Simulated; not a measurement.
# How fast states decay through TiCdS3

A new crystal, TiCdS3: structure, gap and complex bands. It is built by putting S for O in the TiCdO3 structure of space group R-3, with the volume rescaled by atomic radii. The parent structure comes from the Materials Project.

Program: an electronic-structure code. Level of theory: PBE DFT, plane waves, PAW files, in the first sound run; inputs show where later runs differ. Results are calculated unless marked as measured.

The structure was built from a prototype and need not be the compound's stable phase.

## Step 1: The starting structure

Symmetry: R-3, No. 148, trigonal system. Conventional cell: a = 5.846 Å, b = 5.846 Å, c = 16.565 Å, α = 90.00°, β = 90.00°, γ = 120.00°. Nearest to Ti lie 6 S at 2.10 to 2.32 Å. Cd has 6 S at 2.48 to 2.69 Å nearest. Nearest to S lie 2 Ti at 2.10 to 2.32 Å and 2 Cd at 2.48 to 2.69 Å. It derives from TiCdO3. S for O in the TiCdO3 structure of space group R-3. Farther neighbours and most contacts between anions are not listed.

## Step 2: Cell and atoms at rest

The substituted atoms don't fit the parent's cell, so cell and atoms relax together. A small smearing keeps the run stable in case the gap closes on the way.

input.yaml

```yaml
crystal:
  lattice:
    - [2.9228125449, 1.6874866096, 5.5217584141]
    - [-2.9228125449, 1.6874866096, 5.5217584141]
    - [0.0, -3.3749732191, 5.5217584141]
  atoms:
    - { symbol: Ti, position: [0.84994551, 0.84994551, 0.84994551] }
    - { symbol: Ti, position: [0.15005449, 0.15005449, 0.15005449] }
    - { symbol: Cd, position: [0.63681753, 0.63681753, 0.63681753] }
    - { symbol: Cd, position: [0.36318247, 0.36318247, 0.36318247] }
    - { symbol: S, position: [0.80450407, 0.43769191, 0.03580183] }
    - { symbol: S, position: [0.43769191, 0.03580183, 0.80450407] }
    - { symbol: S, position: [0.03580183, 0.80450407, 0.43769191] }
    - { symbol: S, position: [0.19549593, 0.56230809, 0.96419817] }
    - { symbol: S, position: [0.96419817, 0.19549593, 0.56230809] }
    - { symbol: S, position: [0.56230809, 0.96419817, 0.19549593] }
kpoints:
  mp_grid: { grid: [4, 4, 4] }
scf:
  occupations: { method: gaussian, width: 0.03 }
hamiltonian:
  xc: pbe
output:
  forces: true
  stress: true
relax:
  f_tol: 0.02
  max_steps: 60
  cell: {}
```

Launch:

```console
$ dft run input.yaml --threads 2 --pin off --max-ram 4096MiB --backend cpu --events-out ev --progress --plain --runs-dir out
```

Then come: band edges; complex bands; decay over the two-dimensional zone; band edges at another level; complex bands at another level; A check of the settings. Settings of the main run: plane (001), cutoff 420 eV, 6×6×6 k-mesh, gap between the searched band edges 0.9639 eV.

Before running: what should come out for the band gap; and least decay constant at mid-gap, normal to (001)?

With PBE, the slowest decay at the wavevectors tried is κ = 0.141 Å⁻¹, normal to (001). Through such a film the transmission near mid-gap falls as exp(−2κd), a factor of ten every 8.2 Å. A free electron under a barrier of half the gap would need a mass of 0.16 mₑ to decay at this rate. With PBEsol the gap goes from 0.964 to 0.907 eV and the decay constant, over the first 2 listed wavevectors (which shift with the band edges), from 0.141 to 0.138 Å⁻¹.

```
band gap                                         : 0.964 eV
least decay constant at mid-gap, normal to (001) : 0.141 Å⁻¹
least decay constant on a mesh, normal to (001)  : 0.142 Å⁻¹
least decay constant, PBEsol                     : 0.138 Å⁻¹
```

The compound is made up by substitution; its stability against other phases and against distortions of the cell's symmetry was not tested. A semilocal functional narrows gaps, so real decay constants are likely larger.

Measured cost of this study's runs, whether or not they are used above (TiCdS3, 10 atoms, cutoff 420 eV), all on 2 threads of Arm Neoverse V1, shared host:

| run | level | k-mesh | runs | wall time |
| --- | --- | --- | --- | --- |
| cell relaxation | PBE | 4×4×4 | 1 | 45 s |
| SCF and bands | PBE | 6×6×6 | 1 | 81 s |
| SCF and transmission | PBE | 6×6×6 | 2 | 88 to 92 s each |
| SCF and bands | PBEsol | 6×6×6 | 1 | 77 s |
| SCF and transmission | PBEsol | 6×6×6 | 1 | 80 s |
| SCF and transmission (altered settings) | PBE | 6×6×6 | 1 | 38 min |

[Logs are printed without paths, hosts, clocks, repeated set-up lines and the standing remarks that a program may print on its own settings, such as how far it seeks lower states.]

[Hosts, paths, dates, database ids (printed as entryN), source tags and the programs' standing remarks are cut or masked in the printed files.]

[New means built here by substitution; the compound itself may be known and measured.]
